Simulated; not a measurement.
# SrHfO3 (model cell, started as cubic perovskite with Hf in the octahedra): a soft mode frozen in, part 2 of 3

Aim: this structure of SrHfO3 (model cell, started as cubic perovskite with Hf in the octahedra) is to be tested for unstable modes, and one is followed downhill.

DFT PBEsol, scalar-relativistic, plane waves, PAW; PAW set soft_1.

So far, highest frequency on the path or at a solved wavevector (cm⁻¹): step 2 (phonons on a q mesh) 866. Also lowest frequency on the path (cm⁻¹): step 2 -176.

The structure was built from a prototype and need not be the compound's stable phase.

## (4) The mode frozen in, largest atomic shift 0.45 Å

The atoms are moved along the unstable eigenvector, the largest shift by 0.45 Å, with the cell fixed.

Contents of input.yaml:

```yaml
crystal:
  lattice:
    - [4.1062838629, 4.1062838629, 0.0]
    - [4.1062838629, 0.0, 4.1062838629]
    - [4.1062838629, 0.0, -4.1062838629]
  atoms:
    - { symbol: Sr, position: [0.0, 0.5, 0.5] }
    - { symbol: Sr, position: [0.0, 0.0, 0.0] }
    - { symbol: Hf, position: [0.5, 0.25, 0.75] }
    - { symbol: Hf, position: [0.5, 0.75, 0.25] }
    - { symbol: O, position: [0.4225094849, 0.5774905151, 0.5774905151] }
    - { symbol: O, position: [0.5774905151, -0.0774905151, -0.0774905151] }
    - { symbol: O, position: [0.0, 0.0387452575, 0.4612547425] }
    - { symbol: O, position: [0.0, 0.4612547425, 0.0387452575] }
    - { symbol: O, position: [0.5, 0.0387452575, 0.4612547425] }
    - { symbol: O, position: [0.5, 0.4612547425, 0.0387452575] }
kpoints:
  mp_grid: { grid: [6, 6, 6] }
hamiltonian:
  xc: pbesol
  pseudopotentials: { kind: paw, paw: { folder: soft_1 }, xc_functional: pbe }
scf:
  occupations: { method: gaussian, width: 0.02 }
output:
  forces: true
  stress: true
  eigenvalues: true
```

Started as:

```bash
> dft run input.yaml --threads 8 --pin off --max-ram 16384MiB --backend cpu --events-out ev --progress --plain --runs-dir out
```

Numbers of over 12 decimals in the logs are rounded to 6 here.

Output:

```text
[...]
Crystal: 10 atoms, lattice volume = 138.477 Å³
Basis set: ecut = 420 eV, 2733 PW (Γ), exchange–correlation on 80×80×80 points (8 copies of the dense FFT grid, shifted against one another)
Bands: 65, of which v1, the nominal top of the filled ones, is band 54 counted from 1 (53 counted from 0)
Symmetry: 8 space group operations
[...]
k-points: 46 of 216
[...]
k-point 0: bands = [... 50 lower, 9.8691, 9.9014, 9.9635, 9.9938, 14.0093, 14.1848, 14.2434, 14.9554, ... 5 higher]
  k-point 1: bands = [... 50 lower, 9.7172, 9.8381, 9.8782, 9.9210, 14.2972, 14.4627, 14.5085, 15.3435, ... 5 higher]
  k-point 2: bands = [... 50 lower, 9.4938, 9.7445, 9.8109, 9.8175, 14.9900, 15.0800, 15.1634, 16.1246, ... 5 higher]
  k-point 45: bands = [... 50 lower, 9.3827, 9.3838, 9.6008, 9.8747, 15.0096, 15.6918, 16.0926, 16.3306, ... 5 higher]
[key lines of the parts left out:]
SCF converged after 11 iterations
Free energy (F): -41565.912837 eV
Fermi energy:    12.036201 eV
P = ⅓ Tr σ = -3.3979 GPa (-33.979 kbar)
```

Elapsed: 6.4 s, on 8 threads of Intel Xeon at 2.70GHz, shared host; peak memory 0.89 GiB; 41 s of CPU time.

Numbers from this step:

* pressure: -3.398 GPa
* gap on the k-mesh: 3.946 eV
* energy from the undistorted cell: -35.17 meV/atom

The energy, extrapolated to zero smearing, is -35.17 meV/atom against the undistorted cell.

The run ends at a pressure of -3.40 GPa, with forces up to 0.36 eV/Å.

## (5) Energy along the mode, all amplitudes (two of the runs are shown above)

An imaginary frequency means negative curvature, so the energy should fall and then rise again as anharmonic terms take over.

This step gave:

- depth at the lowest point sampled: 35.17 meV/atom
- largest atomic shift at that point: 0.45 Å

Table of energy from the parent by largest atomic shift:

| largest atomic shift (Å) | energy from the parent (meV/atom) |
| --- | --- |
| 0.000 | 0 |
| 0.040 | -0.579 |
| 0.080 | -2.29 |
| 0.140 | -6.74 |
| 0.220 | -15.3 |
| 0.320 | -27.1 |
| 0.450 | -35.2 |
| 0.600 | -14.1 |

Displacement at unit largest shift by atom:

| atom | x (Å) | y (Å) | z (Å) | size |
| --- | --- | --- | --- | --- |
| Sr1 | 0.000 | 0.000 | 0.000 | 0.000 |
| Sr2 | 0.000 | 0.000 | 0.000 | 0.000 |
| Hf3 | 0.000 | 0.000 | 0.000 | 0.000 |
| Hf4 | 0.000 | 0.000 | 0.000 | 0.000 |
| O5 | 0.707 | -0.707 | 0.000 | 1.000 |
| O6 | -0.707 | 0.707 | 0.000 | 1.000 |
| O7 | 0.000 | 0.000 | 0.707 | 0.707 |
| O8 | 0.000 | 0.000 | -0.707 | 0.707 |
| O9 | 0.000 | 0.000 | 0.707 | 0.707 |
| O10 | 0.000 | 0.000 | -0.707 | 0.707 |

The lowest of the steps tried is at 0.45 Å, 35.2 meV/atom below the parent; the bottom of the well need not coincide with a step.

## (6) Relaxing from the distorted cell

Starting from the lowest point found, all atoms and the cell are let go, so that strain and other modes of the same symmetry can join in.

Changes to input.yaml since step 4:

```diff
@@ -22,3 +22,3 @@
 scf:
-  occupations: { method: gaussian, width: 0.02 }
+  occupations: { method: fixed }
 output:
@@ -27 +27,6 @@
   eigenvalues: true
+relax:
+  adjacent_minimum: "off"
+  f_tol: 0.002
+  max_steps: 120
+  cell: { stress_tol: 0.03 }
```

Output:

```text
[...]
Crystal: 10 atoms, lattice volume = 138.477 Å³
Basis set: ecut = 420 eV, 2733 PW (Γ), exchange–correlation on 80×80×80 points (8 copies of the dense FFT grid, shifted against one another)
Bands: 65, of which v1, the nominal top of the filled ones, is band 54 counted from 1 (53 counted from 0)
Symmetry: 8 space group operations
[...]
k-points: 46 of 216
[...]
SCF iter   1: F=—  HF=-41568.331826 eV  |F-HF|=—  |Δ(HF+E_count)|=         —  Δρ=9.23e-2  dr2=9.41e0  ethr=3.10e-3  ⟨swp⟩=5.2  Hψ=10261  notcnv=0  defer=361
[...]
SCF iter  11: F=-41565.912837 eV  HF=-41565.912837 eV  |F-HF|=7.60e-9  |Δ(HF+E_count)|=   2.26e-8  Δρ=3.04e-6  dr2=1.17e-8  ethr=9.26e-11  ⟨swp⟩=17.4  Hψ=18432  notcnv=0
SCF 1 converged in 11 iterations: F = -41565.912837 eV  dr2 = 1.17e-8
[...]
relax step   1: F+E_penalty+E_count = -41565.91283726 eV  Δ(F+E_penalty+E_count) = +0.000e0 eV  max|allowed force component| = 2.518e-1 eV/Å  Δτ_max = 0.0000 Å  P = -3.398 GPa  Ω = 138.477 Å³  (11 SCF iters, dr2 threshold 1.00e-7 eV, accepted)
Crystal: 10 atoms, lattice volume = 133.698 Å³
Basis set: ecut = 420 eV, 2669 PW (Γ), exchange–correlation on 80×80×80 points (8 copies of the dense FFT grid, shifted against one another)
[...]
iter 1 solved again at ethr=1.29e-4 eV; its pass at ethr=3.10e-3 eV (dr2=1.40e-1 eV) is discarded
[...]
SCF iter   8: F=-41565.958972 eV  HF=-41565.958972 eV  |F-HF|=1.41e-7  |Δ(HF+E_count)|=   2.40e-7  Δρ=1.42e-5  dr2=2.27e-7  ethr=9.26e-10  ⟨swp⟩=14.5  Hψ=19241  notcnv=0
SCF 2 converged in 8 iterations: F = -41565.958972 eV  dr2 = 2.27e-7
relax step   2: F+E_penalty+E_count = -41565.95897172 eV  Δ(F+E_penalty+E_count) = -4.613e-2 eV  max|allowed force component| = 2.654e-1 eV/Å  Δτ_max = 0.1045 Å  P = +2.242 GPa  Ω = 133.698 Å³  energy of the carried Pulay correction = +1.139e-2 eV  (8 SCF iters, dr2 threshold 1.00e-6 eV, accepted)
Crystal: 10 atoms, lattice volume = 134.757 Å³
Basis set: ecut = 420 eV, 2685 PW (Γ), exchange–correlation on 80×80×80 points (8 copies of the dense FFT grid, shifted against one another)
[...]
SCF iter   7: F=-41565.988445 eV  HF=-41565.988445 eV  |F-HF|=5.02e-8  |Δ(HF+E_count)|=   3.42e-7  Δρ=1.12e-5  dr2=1.32e-7  ethr=9.26e-10  ⟨swp⟩=14.2  Hψ=18159  notcnv=0
SCF 3 converged in 7 iterations: F = -41565.988445 eV  dr2 = 1.32e-7
relax step   3: F+E_penalty+E_count = -41565.98844520 eV  Δ(F+E_penalty+E_count) = -2.947e-2 eV  max|allowed force component| = 8.355e-2 eV/Å  Δτ_max = 0.0589 Å  P = +0.711 GPa  Ω = 134.757 Å³  energy of the carried Pulay correction = +8.835e-3 eV  (7 SCF iters, dr2 threshold 1.00e-6 eV, accepted)
[...]
relax step   4: F+E_penalty+E_count = -41565.99233086 eV  Δ(F+E_penalty+E_count) = -3.886e-3 eV  max|allowed force component| = 2.188e-2 eV/Å  Δτ_max = 0.0136 Å  P = +0.056 GPa  Ω = 135.280 Å³  energy of the carried Pulay correction = +7.577e-3 eV  (5 SCF iters, dr2 threshold 1.00e-6 eV, accepted)
[...]
relax step   5: F+E_penalty+E_count = -41565.99259270 eV  Δ(F+E_penalty+E_count) = -2.618e-4 eV  max|allowed force component| = 1.235e-2 eV/Å  Δτ_max = 0.0081 Å  P = +0.072 GPa  Ω = 135.169 Å³  energy of the carried Pulay correction = +7.842e-3 eV  (6 SCF iters, dr2 threshold 1.02e-7 eV, rejected (line search))
[...]
relax step   6: F+E_penalty+E_count = -41565.99283408 eV  Δ(F+E_penalty+E_count) = -5.032e-4 eV  max|allowed force component| = 2.347e-3 eV/Å  Δτ_max = 0.0060 Å  P = -0.015 GPa  Ω = 135.263 Å³  energy of the carried Pulay correction = +7.619e-3 eV  (10 SCF iters, accepted)
[...]
relax step   7: F+E_penalty+E_count = -41565.99287350 eV  Δ(F+E_penalty+E_count) = -3.942e-5 eV  max|allowed force component| = 5.735e-5 eV/Å  Δτ_max = 0.0001 Å  P = -0.000 GPa  Ω = 135.251 Å³  energy of the carried Pulay correction = +7.647e-3 eV  (4 SCF iters, dr2 threshold 1.60e-8 eV, accepted)
[...]
relax step   8: F+E_penalty+E_count = -41565.98598754 eV  Δ(F+E_penalty+E_count) = +6.886e-3 eV  max|allowed force component| = 1.983e-4 eV/Å  Δτ_max = 0.0000 Å  P = -0.093 GPa  Ω = 135.251 Å³  stress off target by 1.16e-1 GPa  SCF on the basis re-selected at this cell (its energy is not comparable with the rows above)  (7 SCF iters)
[...]
relax step   9: F+E_penalty+E_count = -41565.98620066 eV  Δ(F+E_penalty+E_count) = -2.131e-4 eV  max|allowed force component| = 7.790e-5 eV/Å  Δτ_max = 0.0005 Å  P = +0.001 GPa  Ω = 135.173 Å³  energy of the carried Pulay correction = +1.889e-4 eV  (4 SCF iters, dr2 threshold 3.35e-8 eV, accepted)
[...]
SCF iter   1: F=—  HF=-41565.986007 eV  |F-HF|=—  |Δ(HF+E_count)|=         —  Δρ=6.86e-6  dr2=3.26e-8  ethr=1.09e-6  ⟨swp⟩=4.0  Hψ=18735  notcnv=0  defer=413
eigensolver tolerance schedule: the retry pair's looser diagonalisation over-reported the residual by 36005.16 of it (diagonalisation noise at an unbounded share of the residual, at the tolerance the schedule requests for it); recorded, not acted on — ethr = c·dr2/N_el stays at c = 1.0e-1
[...]
SCF iter   2: F=—  HF=-41565.986012 eV  |F-HF|=—  |Δ(HF+E_count)|=   5.52e-6  Δρ=4.36e-6  dr2=2.14e-8  ethr=3.02e-11  ⟨swp⟩=4.0  Hψ=9347  notcnv=0  defer=407
[...]
SCF iter   5: F=-41565.986012 eV  HF=-41565.986012 eV  |F-HF|=0.00e0  |Δ(HF+E_count)|=  2.11e-10  Δρ=1.67e-7  dr2=2.40e-11  ethr=1.00e-12  ⟨swp⟩=16.0  Hψ=20391  notcnv=0
SCF 10 converged in 5 iterations: F = -41565.986012 eV  dr2 = 2.40e-11
relax step  10: F+E_penalty+E_count = -41565.98601242 eV  Δ(F+E_penalty+E_count) = +1.882e-4 eV  max|allowed force component| = 8.135e-5 eV/Å  Δτ_max = 0.0000 Å  P = +0.000 GPa  Ω = 135.173 Å³  stress off target by 1.64e-3 GPa  SCF on the basis re-selected at this cell (its energy is not comparable with the rows above)  (5 SCF iters)
[...]
SCF converged after 5 iterations
Free energy (F): -41565.986012 eV
[...]
Internal energy: -41565.986012 eV  (E = F + TS)
E sigma→0 (E₀):  -41565.986012 eV
Fermi energy:    10.329222 eV
[...]
--- Forces (eV/Å), atoms counted from 1 ---
  atom   1  Sr     0.00007210    -0.00007210    -0.00000000
  atom   2  Sr    -0.00007210     0.00007210     0.00000000
  atom   3  Hf    -0.00000000     0.00000000     0.00000000
  atom   4  Hf    -0.00000000     0.00000000     0.00000000
  atom   5  O      0.00002474    -0.00002474     0.00000000
  atom   6  O     -0.00002474     0.00002474    -0.00000000
  atom   7  O      0.00000000    -0.00000000     0.00008135
  atom   8  O      0.00000000     0.00000000    -0.00008135
  atom   9  O     -0.00000000    -0.00000000     0.00008135
  atom  10  O      0.00000000     0.00000000    -0.00008135
  max |Σ_I F_I| component: 0.00e0 eV/Å
--- Stress (GPa, compression-positive) ---
        0.000712       0.000928      -0.000000
        0.000928       0.000712       0.000000
       -0.000000       0.000000      -0.001013
  P = ⅓ Tr σ = 0.0001 GPa (0.001 kbar)
--- Band table (eV; the first three rows and the last of 46) ---
  k-point 0: bands = [... 50 lower, 10.1432, 10.1691, 10.2731, 10.3292, 14.3311, 14.5991, 14.7106, 15.4491, ... 7 higher]
  k-point 1: bands = [... 50 lower, 10.0532, 10.1323, 10.1750, 10.1969, 14.6169, 14.8848, 14.9668, 15.8189, ... 7 higher]
  k-point 2: bands = [... 50 lower, 9.8430, 9.9848, 10.1280, 10.1617, 15.3179, 15.5227, 15.6011, 16.5354, ... 7 higher]
  k-point 45: bands = [... 50 lower, 9.7112, 9.7146, 9.9422, 10.1871, 15.4280, 16.0605, 16.4074, 16.7157, ... 7 higher]
--- Relaxed structure (8 steps of the walk, 7 accepted, 2 SCFs on fresh bases) ---
  F+E_penalty+E_count = -41565.98601242 eV   max|allowed force component| = 8.135e-5 eV/Å   (the final SCF, on the basis selected at the relaxed cell)
  cell:  # Å, volume = 135.1725 Å³
    - [4.078946, 4.078946, 0.0]
    - [4.085163, -0.0062173, 4.049866]
    - [4.085163, -0.0062173, -4.049866]
  atoms:
    - { symbol: Sr, position: [0.010348, 0.489652, 0.489652] }
    - { symbol: Sr, position: [-0.010348, 0.010348, 0.010348] }
    - { symbol: Hf, position: [0.5, 0.250000, 0.750000] }
    - { symbol: Hf, position: [0.5, 0.750000, 0.250000] }
    - { symbol: O, position: [0.419140, 0.580860, 0.580860] }
    - { symbol: O, position: [0.580860, -0.080860, -0.080860] }
    - { symbol: O, position: [-3.2526065174565133e-19, 0.044299, 0.455701] }
    - { symbol: O, position: [-3.2526065174565133e-19, 0.455701, 0.044299] }
    - { symbol: O, position: [0.5, 0.044299, 0.455701] }
    - { symbol: O, position: [0.5, 0.455701, 0.044299] }
```

It took 56 s on 8 threads; peak memory 0.94 GiB; 6.2 min of CPU time.

Step by step:

| step | energy less that of the first step (eV) | largest force component (eV/Å) | pressure (GPa) | volume (Å³) |
| --- | --- | --- | --- | --- |
| 1 | 0.0000 | 0.2518 | -3.40 | 138.48 |
| 2 | -0.0461 | 0.2654 | 2.24 | 133.70 |
| 3 | -0.0756 | 0.0836 | 0.71 | 134.76 |
| 4 | -0.0795 | 0.0219 | 0.06 | 135.28 |
| 5 | -0.0798 | 0.0123 | 0.07 | 135.17 |
| 6 | -0.0800 | 0.0023 | -0.01 | 135.26 |
| 7 | -0.0800 | 0.0001 | 0.00 | 135.25 |
| 8* | -0.0732 | 0.0002 | -0.09 | 135.25 |
| 9 | -0.0734 | 0.0001 | 0.00 | 135.17 |
| 10* | -0.0732 | 0.0001 | 0.00 | 135.17 |

Relaxation steps marked * repeat the geometry before them on a plane-wave basis chosen anew for their cell, so energy and pressure can jump there. Relaxation step 5 was tried and not accepted.

Forces are held to the 8 operations that the run works with; a distortion that breaks them can't arise in this run.

| conventional cell, symmetrised | before | after | change |
| --- | --- | --- | --- |
| a (Å) | 5.807 | 5.769 | -0.7 % |
| b (Å) | 8.213 | 8.100 | -1.4 % |
| c (Å) | 5.807 | 5.786 | -0.4 % |
| volume (Å³/atom) | 13.85 | 13.52 | -2.4 % |

The atoms that moved most (Å, as changes of fractional coordinates times the final cell):

| atom | dx | dy | dz | length |
| --- | --- | --- | --- | --- |
| Sr1 | -0.042 | 0.042 | 0.000 | 0.060 |
| Sr2 | 0.042 | -0.042 | 0.000 | 0.060 |
| O8 | 0.000 | 0.000 | -0.045 | 0.045 |
| O7 | 0.000 | 0.000 | 0.045 | 0.045 |
| O9 | 0.000 | 0.000 | 0.045 | 0.045 |
| O10 | 0.000 | 0.000 | -0.045 | 0.045 |
| O5 | 0.014 | -0.014 | 0.000 | 0.019 |
| O6 | -0.014 | 0.014 | 0.000 | 0.019 |

Final coordinates:

```cif
data_structure
_symmetry_space_group_name_H-M 'P 1'
_symmetry_Int_Tables_number 1
_cell_length_a 5.7685
_cell_length_b 5.7524
_cell_length_c 5.7524
_cell_angle_alpha 89.503
_cell_angle_beta 59.907
_cell_angle_gamma 59.907
_cell_volume 135.17
loop_
_atom_site_label
_atom_site_type_symbol
_atom_site_fract_x
_atom_site_fract_y
_atom_site_fract_z
_atom_site_occupancy
Sr1 Sr 0.01035 0.48965 0.48965 1
Sr2 Sr 0.98965 0.01035 0.01035 1
Hf3 Hf 0.50000 0.25000 0.75000 1
Hf4 Hf 0.50000 0.75000 0.25000 1
O5 O 0.41914 0.58086 0.58086 1
O6 O 0.58086 0.91914 0.91914 1
O7 O 0.00000 0.04430 0.45570 1
O8 O 0.00000 0.45570 0.04430 1
O9 O 0.50000 0.04430 0.45570 1
O10 O 0.50000 0.45570 0.04430 1
```

Numbers from this step:

| Property | Result |
| --- | --- |
| pressure | 1.37e-4 GPa |
| gap on the k-mesh | 4.002 eV |
| volume per atom | 13.52 Å³ |

The distorted start has space group Imma; the relaxation ends in Imma.

## (7) The new phase in its own primitive cell

The relaxed structure is symmetrised, reduced to its primitive cell and relaxed tightly, as its phonons need.

input.yaml, the sections that differ from step 6:

```yaml
crystal:
  lattice:
    - [-2.8842504591, 4.0498658922, 2.8930430533]
    - [2.8842504591, -4.0498658922, 2.8930430533]
    - [2.8842504591, 4.0498658922, -2.8930430533]
  atoms:
    - { symbol: Sr, position: [0.2396517938, 0.9896517938, 0.25] }
    - { symbol: Sr, position: [0.7603482062, 0.0103482062, 0.75] }
    - { symbol: Hf, position: [0.5, 0.5, 0.0] }
    - { symbol: Hf, position: [0.0, 0.5, 0.5] }
    - { symbol: O, position: [0.3308599843, 0.5808599843, 0.75] }
    - { symbol: O, position: [0.6691400157, 0.4191400157, 0.25] }
    - { symbol: O, position: [0.2057006064, 0.0, 0.7057006064] }
    - { symbol: O, position: [0.7942993936, 0.0, 0.2942993936] }
    - { symbol: O, position: [0.2057006064, 0.5, 0.2057006064] }
    - { symbol: O, position: [0.7942993936, 0.5, 0.7942993936] }
relax:
  adjacent_minimum: "off"
  f_tol: 0.001
  max_steps: 60
  cell: { stress_tol: 0.01 }
# kpoints, hamiltonian, scf, output: as in step 6
```

Output:

```text
[...]
Crystal: 10 atoms, lattice volume = 135.173 Å³
Basis set: ecut = 420 eV, 2669 PW (Γ), exchange–correlation on 80×80×80 points (8 copies of the dense FFT grid, shifted against one another)
Bands: 65, of which v1, the nominal top of the filled ones, is band 54 counted from 1 (53 counted from 0)
Symmetry: 8 space group operations
[...]
k-points: 46 of 216
[...]
- { symbol: Hf, position: [0.5, 0.5, 0.0] }
    - { symbol: Hf, position: [0.0, 0.5, 0.5] }
    - { symbol: O, position: [0.330860, 0.5808599843, 0.75] }
    - { symbol: O, position: [0.6691400157, 0.419140, 0.250000] }
    - { symbol: O, position: [0.205701, -5.551115123125783e-17, 0.7057006064] }
    - { symbol: O, position: [0.7942993936, 1.1102230246251565e-16, 0.294299] }
    - { symbol: O, position: [0.2057006064, 0.5, 0.2057006064] }
    - { symbol: O, position: [0.7942993936, 0.5, 0.794299] }
[key lines of the parts left out:]
SCF converged after 8 iterations
Free energy (F): -41565.986012 eV
Fermi energy:    10.329221 eV
P = ⅓ Tr σ = 0.0001 GPa (0.001 kbar)
```

Elapsed: 12 s, on 8 threads; peak memory 0.9 GiB; 82 s of CPU time.

Little changed from the start: no atom moved by 0.005 Å and no cell edge by 0.1 %.

Numbers from this step:

* pressure: 1.31e-4 GPa
* direct gap on mesh: 4.002 eV

The largest force component left is 0.10 meV/Å and the pressure is 0.000 GPa, within the tolerances set. The cell now holds 13.52 Å³/atom.

[end of part 2 of 3]

[Logs are printed without paths, hosts, clocks, repeated set-up lines and the standing remarks that a program may print on its own settings, such as how far it seeks lower states.]

[Hosts, paths, dates, database ids (printed as entryN), source tags and the programs' standing remarks are cut or masked in the printed files.]
